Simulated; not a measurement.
## PdPtS2 (built on the sites of a database entry of PtS): phonons and vibrational spectra

Aim: the vibrations of PdPtS2 (built on the sites of a database entry of PtS), their spectra, and whether the structure is stable.

Method: DFT PBEsol, scalar-relativistic, plane waves, PAW.

The structure was built from a prototype and need not be the compound's stable phase.

## Step 1: The structure

Symmetry: Pmmm, No. 47, orthorhombic system. The conventional cell has a = 4.959 Å, b = 4.959 Å, c = 6.168 Å, α = 90.00°, β = 90.00°, γ = 90.00°. Nearest to Pt lie 4 S at 2.92 Å. Nearest to Pd lie 4 S at 2.92 Å. S has 2 Pd at 2.92 Å and 2 Pt at 2.92 Å nearest. Farther neighbours and most contacts between anions are not listed.

## Step 2: Rough relaxation

A rough relaxation comes first, because large forces or stress need no tight tolerances yet.

The input, input.yaml:

```yaml
crystal:
  lattice:
    - [4.95919, 0.0, 0.0]
    - [0.0, 4.95919, 0.0]
    - [0.0, 0.0, 6.16755]
  atoms:
    - { symbol: Pt, position: [0.0, 0.5, 0.0] }
    - { symbol: Pd, position: [0.5, 0.0, 0.5] }
    - { symbol: S, position: [0.0, 0.0, 0.25] }
    - { symbol: S, position: [0.0, 0.0, 0.75] }
kpoints:
  mp_grid: { grid: [4, 4, 4] }
hamiltonian:
  xc: pbesol
scf:
  occupations: { method: gaussian, width: 0.1 }
output:
  forces: true
  stress: true
  eigenvalues: true
relax:
  adjacent_minimum: "off"
  f_tol: 0.05
  max_steps: 80
  cell: { stress_tol: 0.5 }
```

The run is started by

```
$ dft run input.yaml --threads 8 --pin off --max-ram 14336MiB --backend cpu --events-out ev --progress --plain --runs-dir out
```

Numbers of over 12 decimals in the logs are rounded to 6 here.

The log of the run:

```text
The last accepted step is kept in <dir> (removed where the run ends without a failure and the disk answers)
Engine: dft, aarch64-unknown-linux-gnu
Pseudopotentials: kind: paw
Pseudopotential: Pt, paw, valence charge 18, recommended cutoff 420 eV (normal), Pt.paw
Pseudopotential: Pd, paw, valence charge 18, recommended cutoff 420 eV (normal), Pd.paw
[...]
F+E_penalty+E_count = -21061.97292875 eV   max|allowed force component| = 9.544e-3 eV/Å   (the final SCF, on the basis selected at the relaxed cell)
  cell:  # Å, volume = 73.7476 Å³
    - [3.479678, 0, 0]
    - [0, 3.487801, 0]
    - [0, 0, 6.076550]
  atoms:
    - { symbol: Pt, position: [0, 0.500000, 0] }
    - { symbol: Pd, position: [0.5, 0, 0.500000] }
    - { symbol: S, position: [0, 0.0, 0.248434] }
    - { symbol: S, position: [0, 0, 0.751566] }
[key lines of the parts left out:]
SCF converged after 6 iterations
Free energy (F): -21061.972929 eV
Fermi energy:    11.624432 eV
P = ⅓ Tr σ = -0.0132 GPa (-0.132 kbar)
```

Wall time 10 s (8 threads of Arm Neoverse V2, shared host); peak memory 0.62 GiB.

Relaxation path:

| step | energy less that of the first step (eV) | largest force component (eV/Å) | pressure (GPa) | volume (Å³) |
| --- | --- | --- | --- | --- |
| 1 | 0.0000 | 0.2824 | -14.42 | 151.68 |
| 2 | -1.7164 | 0.3300 | -16.23 | 134.46 |
| 3 | -3.4240 | 0.2002 | -17.25 | 119.08 |
| 4 | -4.9217 | 0.1106 | -16.75 | 106.18 |
| 5 | -6.2872 | 0.3997 | -13.69 | 93.67 |
| 6 | -7.2312 | 0.2168 | -6.99 | 82.95 |
| 7 | -7.7487 | 0.1253 | -1.80 | 77.19 |
| 8 | -7.9751 | 0.0551 | 0.05 | 74.26 |
| 9 | -7.9913 | 0.0732 | 0.06 | 73.73 |
| 10 | -7.9916 | 0.0093 | -0.02 | 73.75 |
| 11* | -7.9855 | 0.0095 | -0.01 | 73.75 |

Relaxation steps marked * repeat the geometry before them on a plane-wave basis chosen anew for their cell, so energy and pressure can jump there.

The run keeps the 8 symmetry operations that it works with, so distortions that break them were not tested.

| cell as run | before | after | change |
| --- | --- | --- | --- |
| a (Å) | 4.959 | 3.480 | -29.8 % |
| b (Å) | 4.959 | 3.488 | -29.7 % |
| c (Å) | 6.168 | 6.077 | -1.5 % |
| volume (Å³/atom) | 37.92 | 18.44 | -51.4 % |

Final coordinates:

```xyz
4
Lattice="3.4797 0.0000 0.0000 0.0000 3.4878 0.0000 0.0000 0.0000 6.0766" Properties=species:S:1:pos:R:3 pbc="T T T"
Pt    0.0000    1.7439    0.0000
Pd    1.7398    0.0000    3.0383
S     0.0000    0.0000    1.5096
S     0.0000    0.0000    4.5669
```

This step gave:

| Item | Value |
| --- | --- |
| pressure | -0.01321 GPa |
| volume per atom | 18.44 Å³ |
| gap on the k-mesh | 0 eV |

In this step the volume went from 37.92 to 18.44 Å³/atom.

## Step 3: Relaxation

The cell and atoms are relaxed, since residual forces and stress would shift the frequencies.

The input, input.yaml:

```yaml
crystal:
  lattice:
    - [3.4796780243, 0.0, 0.0]
    - [0.0, 3.4878013249, 0.0]
    - [0.0, 0.0, 6.0765504033]
  atoms:
    - { symbol: Pt, position: [0.0, 0.5, 0.0] }
    - { symbol: Pd, position: [0.5, 0.0, 0.5] }
    - { symbol: S, position: [0.0, 0.0, 0.248434315] }
    - { symbol: S, position: [0.0, 0.0, 0.751565685] }
kpoints:
  mp_grid: { grid: [12, 12, 8] }
hamiltonian:
  xc: pbesol
scf:
  occupations: { method: gaussian, width: 0.1 }
output:
  forces: true
  stress: true
  eigenvalues: true
  write_density: true
  write_potential: true
  elf: true
  volumetric_format: npy
relax:
  adjacent_minimum: "off"
  f_tol: 0.005
  max_steps: 80
  cell: { stress_tol: 0.05 }
```

The log of the run:

```text
[...]
Crystal: 4 atoms, lattice volume = 73.748 Å³
Basis set: ecut = 420 eV, 1417 PW (Γ), exchange–correlation on 48×48×90 points (8 copies of the dense FFT grid, shifted against one another)
Bands: 29, of which v1, the nominal top of the filled ones, is band 24 counted from 1 (23 counted from 0)
Symmetry: 8 space group operations
[...]
k-points: 245 of 1152
[...]
SCF iter   1: F=—  HF=-21062.020052 eV  |F-HF|=—  |Δ(HF+E_count)|=         —  Δρ=8.33e-3  dr2=5.50e-2  ethr=1.77e-3  ⟨swp⟩=5.3  Hψ=30020  notcnv=0
[...]
SCF iter   7: F=-21062.008659 eV  HF=-21062.008659 eV  |F-HF|=6.59e-9  |Δ(HF+E_count)|=   8.03e-7  Δρ=9.47e-6  dr2=7.58e-8  ethr=2.08e-10  ⟨swp⟩=10.3  Hψ=50889  notcnv=0
SCF 1 converged in 7 iterations: F = -21062.008659 eV  dr2 = 7.58e-8
[...]
relax step   1: F+E_penalty+E_count = -21062.00865872 eV  Δ(F+E_penalty+E_count) = +0.000e0 eV  max|allowed force component| = 2.893e-2 eV/Å  Δτ_max = 0.0000 Å  P = -0.438 GPa  Ω = 73.748 Å³  (7 SCF iters, dr2 threshold 1.00e-7 eV, accepted)
Crystal: 4 atoms, lattice volume = 73.442 Å³
[...]
SCF iter   6: F=-21062.009324 eV  HF=-21062.009324 eV  |F-HF|=8.19e-9  |Δ(HF+E_count)|=   5.07e-9  Δρ=2.41e-6  dr2=1.49e-8  ethr=2.12e-10  ⟨swp⟩=5.7  Hψ=40907  notcnv=0
SCF 2 converged in 6 iterations: F = -21062.009324 eV  dr2 = 1.49e-8
relax step   2: F+E_penalty+E_count = -21062.00932447 eV  Δ(F+E_penalty+E_count) = -6.658e-4 eV  max|allowed force component| = 7.346e-3 eV/Å  Δτ_max = 0.0027 Å  P = +0.004 GPa  Ω = 73.442 Å³  energy of the carried Pulay correction = +7.634e-5 eV  (6 SCF iters, dr2 threshold 4.00e-7 eV, accepted)
[...]
SCF iter   6: F=-21062.009327 eV  HF=-21062.009327 eV  |F-HF|=3.64e-12  |Δ(HF+E_count)|=  1.09e-11  Δρ=8.22e-8  dr2=1.31e-11  ethr=1.00e-12  ⟨swp⟩=4.8  Hψ=31439  notcnv=0
SCF 3 converged in 6 iterations: F = -21062.009327 eV  dr2 = 1.31e-11
relax step   3: F+E_penalty+E_count = -21062.00932732 eV  Δ(F+E_penalty+E_count) = -2.847e-6 eV  max|allowed force component| = 1.299e-3 eV/Å  Δτ_max = 0.0002 Å  P = -0.001 GPa  Ω = 73.442 Å³  energy of the carried Pulay correction = +7.632e-5 eV  (6 SCF iters, accepted)
[...]
SCF iter   1: F=—  HF=-21062.009166 eV  |F-HF|=—  |Δ(HF+E_count)|=         —  Δρ=1.55e-5  dr2=1.20e-8  ethr=1.09e-7  ⟨swp⟩=3.0  Hψ=48658  notcnv=0
eigensolver tolerance schedule: the retry pair's looser diagonalisation over-reported the residual by 4358.85 of it (diagonalisation noise at 0.18 of the residual, at the tolerance the schedule requests for it); recorded, not acted on — ethr = c·dr2/N_el stays at c = 1.0e-1
SCF iter   2: F=—  HF=-21062.009264 eV  |F-HF|=—  |Δ(HF+E_count)|=   9.86e-5  Δρ=7.73e-6  dr2=2.76e-9  ethr=2.49e-11  ⟨swp⟩=2.5  Hψ=13212  notcnv=0
[...]
SCF iter   8: F=-21062.009264 eV  HF=-21062.009264 eV  |F-HF|=1.09e-11  |Δ(HF+E_count)|=  7.28e-12  Δρ=8.97e-10  dr2=1.83e-15  ethr=1.00e-12  ⟨swp⟩=2.6  Hψ=20397  notcnv=0
SCF 4 converged in 8 iterations: F = -21062.009264 eV  dr2 = 1.83e-15
relax step   4: F+E_penalty+E_count = -21062.00926449 eV  Δ(F+E_penalty+E_count) = +6.282e-5 eV  max|allowed force component| = 1.291e-3 eV/Å  Δτ_max = 0.0000 Å  P = -0.000 GPa  Ω = 73.442 Å³  stress off target by 1.07e-2 GPa  SCF on the basis re-selected at this cell (its energy is not comparable with the rows above)  (8 SCF iters)
[...]
SCF converged after 8 iterations
Free energy (F): -21062.009264 eV
[...]
Internal energy: -21062.008344 eV  (E = F + TS)
E sigma→0 (E₀):  -21062.008804 eV
Entropy (-TS):   -0.000921 eV (-0.230 meV/atom)
Fermi energy:    11.713674 eV
[...]
--- Forces (eV/Å), atoms counted from 1 ---
  atom   1  Pt     0.00000000     0.00000000     0.00000000
  atom   2  Pd     0.00000000     0.00000000     0.00000000
  atom   3  S      0.00000000    -0.00000000     0.00129099
  atom   4  S     -0.00000000     0.00000000    -0.00129099
  max |Σ_I F_I| component: 9.86e-32 eV/Å
--- Stress (GPa, compression-positive) ---
       -0.010727      -0.000000       0.000000
       -0.000000       0.005193      -0.000000
        0.000000      -0.000000       0.004307
  P = ⅓ Tr σ = -0.0004 GPa (-0.004 kbar)
--- Band table (eV; the first three rows and the last of 245) ---
  k-point 0: bands = [... 20 lower, 9.4366, 9.7377, 9.9693, 10.5079, 14.6452, 15.1109, 15.5655, 17.0283, ... 1 higher]
  k-point 1: bands = [... 20 lower, 9.7745, 9.9214, 9.9307, 10.3711, 14.4065, 14.8600, 15.7829, 17.0954, ... 1 higher]
  k-point 2: bands = [... 20 lower, 9.7916, 10.0894, 10.3103, 10.5603, 13.8284, 14.2911, 16.2955, 17.2655, ... 1 higher]
  k-point 244: bands = [... 20 lower, 10.3236, 10.7542, 11.1527, 11.4998, 12.6339, 13.5806, 14.7496, 15.2659, ... 1 higher]
--- Relaxed structure (3 steps of the walk, 3 accepted, 1 SCFs on fresh bases) ---
[...]
cell:  # Å, volume = 73.4417 Å³
    - [3.466301, 0, 4.982432769449566e-19]
    - [0, 3.482334, 0]
    - [8.700806121481446e-19, 0, 6.084236]
  atoms:
    - { symbol: Pt, position: [0, 0.5, 0] }
    - { symbol: Pd, position: [0.5, 0, 0.5] }
    - { symbol: S, position: [0, 0, 0.248018] }
    - { symbol: S, position: [0, 0, 0.751982] }
```

Run time: 12 s. Hardware: 8 threads; peak memory 0.76 GiB; 92 s of CPU time.

Step by step:

| step | energy less that of the first step (eV) | largest force component (eV/Å) | pressure (GPa) | volume (Å³) |
| --- | --- | --- | --- | --- |
| 1 | 0.0000 | 0.0289 | -0.44 | 73.75 |
| 2 | -0.0007 | 0.0073 | 0.00 | 73.44 |
| 3 | -0.0007 | 0.0013 | 0.00 | 73.44 |
| 4* | -0.0006 | 0.0013 | 0.00 | 73.44 |

Relaxation steps marked * repeat the geometry before them on a plane-wave basis chosen anew for their cell, so energy and pressure can jump there.

The run keeps the 8 symmetry operations that it works with, so distortions that break them were not tested.

| conventional cell, symmetrised | before | after | change |
| --- | --- | --- | --- |
| a (Å) | 3.480 | 3.466 | -0.4 % |
| b (Å) | 3.488 | 3.482 | -0.2 % |
| c (Å) | 6.077 | 6.084 | +0.1 % |
| volume (Å³/atom) | 18.44 | 18.36 | -0.4 % |

Numbers from this step:

```
pressure        : -4.09e-4 GPa
volume per atom : 18.36 Å³
```

Valence density in the ac plane at fractional y = 0.000, with atoms of Pd and S within 0.2 Å of it. It is the smooth field of the valence electrons, not physical close to the nuclei.

Ten steps, logarithmic in the rise over the least value, from '0' (0 e/Å³) to '9' (14 e/Å³), each cell a mean:
```
22110000000112
33211000001123
43321000001234
44432100012344
34432110113443
13443211123443
34443222223444
44443333333444
44433456543344
33335688764333
22246899985322
12247999986322
22246899986322
33335789874333
44434566643344
44443334333444
34443222223444
13443211123443
23442110123443
44432100012344
44321000011334
33211000001223
22110000000122
11110000000111
```
Columns run along a (3.5 Å), rows up along c (6.1 Å). Atoms in or near the plane, at fractional coordinates: Pd at (0.50, 0.50), S at (0.00, 0.25), S at (0.00, 0.75).

ELF in the ac plane at fractional y = 0.000, with atoms of Pd and S within 0.2 Å of it. It is the smooth field of the valence electrons, not physical close to the nuclei.

Values, 24 rows by 14 columns, each cell a mean:
```
0.26 0.24 0.20 0.14 0.09 0.05 0.02 0.02 0.03 0.05 0.10 0.16 0.21 0.24
0.54 0.51 0.43 0.31 0.18 0.08 0.03 0.02 0.04 0.10 0.21 0.34 0.45 0.52
0.72 0.70 0.65 0.53 0.33 0.15 0.05 0.03 0.06 0.18 0.39 0.57 0.66 0.71
0.56 0.63 0.70 0.68 0.52 0.28 0.09 0.05 0.12 0.32 0.57 0.70 0.69 0.61
0.13 0.31 0.62 0.76 0.66 0.40 0.15 0.09 0.19 0.46 0.70 0.75 0.57 0.25
0.02 0.20 0.64 0.82 0.73 0.46 0.20 0.13 0.24 0.52 0.78 0.81 0.56 0.12
0.11 0.41 0.78 0.87 0.72 0.41 0.21 0.17 0.23 0.46 0.78 0.87 0.73 0.32
0.59 0.76 0.88 0.82 0.51 0.27 0.24 0.27 0.24 0.29 0.60 0.85 0.87 0.72
0.77 0.81 0.80 0.58 0.29 0.27 0.40 0.48 0.37 0.25 0.34 0.65 0.81 0.80
0.65 0.63 0.52 0.31 0.26 0.36 0.50 0.56 0.47 0.34 0.26 0.36 0.55 0.64
0.31 0.29 0.24 0.26 0.42 0.48 0.44 0.41 0.45 0.48 0.38 0.24 0.25 0.30
0.16 0.17 0.18 0.31 0.53 0.54 0.38 0.27 0.41 0.56 0.49 0.26 0.18 0.16
0.26 0.25 0.22 0.28 0.45 0.50 0.42 0.37 0.44 0.51 0.42 0.25 0.22 0.25
0.57 0.54 0.42 0.27 0.29 0.40 0.50 0.54 0.48 0.38 0.27 0.30 0.46 0.55
0.77 0.80 0.76 0.52 0.27 0.28 0.43 0.51 0.40 0.26 0.30 0.59 0.78 0.79
0.65 0.78 0.87 0.79 0.46 0.26 0.27 0.31 0.26 0.27 0.55 0.83 0.87 0.75
0.22 0.52 0.83 0.87 0.68 0.37 0.21 0.19 0.22 0.42 0.75 0.88 0.79 0.44
0.02 0.21 0.66 0.83 0.74 0.46 0.21 0.14 0.24 0.52 0.79 0.82 0.58 0.13
0.09 0.26 0.61 0.77 0.68 0.42 0.16 0.10 0.20 0.48 0.72 0.76 0.55 0.20
0.46 0.56 0.69 0.70 0.56 0.31 0.11 0.06 0.14 0.36 0.61 0.71 0.67 0.53
0.71 0.71 0.68 0.58 0.38 0.18 0.06 0.03 0.08 0.22 0.44 0.61 0.69 0.71
0.60 0.56 0.49 0.35 0.20 0.09 0.03 0.02 0.04 0.11 0.24 0.39 0.50 0.57
0.31 0.28 0.24 0.17 0.10 0.05 0.02 0.02 0.03 0.06 0.11 0.18 0.25 0.29
0.15 0.14 0.12 0.09 0.06 0.04 0.02 0.02 0.02 0.04 0.07 0.10 0.13 0.14
```
Columns run along a (3.5 Å), rows up along c (6.1 Å). Atoms in or near the plane, at fractional coordinates: Pd at (0.50, 0.50), S at (0.00, 0.25), S at (0.00, 0.75).

Electrostatic potential energy in the ac plane at fractional y = 0.000, with atoms of Pd and S within 0.2 Å of it. With pseudopotentials it is smooth inside the atoms' cores, unlike the true potential.

Values in eV, 24 rows by 14 columns, each cell a mean:
```
 12  12  13  14  15  16  16  16  16  16  15  14  13  12
  6   8  10  13  15  16  16  16  16  15  14  12  10   7
-10  -5   2   9  13  15  16  16  16  15  12   8   1  -7
-27 -25 -14   2  11  14  15  16  15  14   9  -2 -17 -26
-22 -26 -25  -6   9  13  15  15  15  13   6 -12 -26 -25
-15 -22 -27 -10   7  12  14  14  14  12   4 -15 -27 -20
-20 -25 -25  -7   8  11  12  12  12  11   5 -12 -26 -24
-27 -25 -15   1   7   7   5   4   5   7   7  -2 -17 -26
-13  -8   0   5   3  -5 -13 -15 -11  -3   4   5  -2 -10
  5   6   7   5  -7 -23 -33 -36 -31 -20  -3   6   7   6
 12  11  10   1 -19 -37 -43 -43 -43 -34 -13   5  10  11
 13  12  10  -1 -23 -39 -43 -43 -43 -37 -17   3  11  13
 12  12  10   1 -20 -38 -43 -43 -43 -35 -15   4  10  12
  8   8   9   4 -11 -28 -37 -40 -36 -25  -6   6   9   8
 -8  -5   2   6   2  -8 -17 -19 -15  -6   3   5   1  -6
-26 -22 -12   2   7   6   2   1   3   6   6  -1 -14 -24
-23 -26 -23  -5   8  11  11  11  11  10   6 -10 -25 -26
-15 -22 -27 -10   7  12  14  14  14  12   4 -15 -27 -20
-20 -25 -26  -7   8  13  15  15  15  12   6 -13 -27 -24
-28 -27 -18   0  10  14  15  16  15  13   8  -4 -20 -27
-15 -11  -1   8  13  15  16  16  16  14  12   6  -3 -12
  5   6   9  12  14  15  16  16  16  15  14  12   9   6
 11  12  13  14  15  16  16  16  16  16  15  14  12  11
 13  13  14  15  15  16  16  16  16  16  15  14  14  13
```
Columns run along a (3.5 Å; values clipped at the 3rd and 97th percentile), rows up along c (6.1 Å). Atoms in or near the plane, at fractional coordinates: Pd at (0.50, 0.50), S at (0.00, 0.25), S at (0.00, 0.75).

In this step the volume went from 18.44 to 18.36 Å³/atom.

(Part 1 of 4 ends here.)

[Logs are printed without paths, hosts, clocks, repeated set-up lines and the standing remarks that a program may print on its own settings, such as how far it seeks lower states.]

[Hosts, paths, dates, database ids (printed as entryN), source tags and the programs' standing remarks are cut or masked in the printed files.]
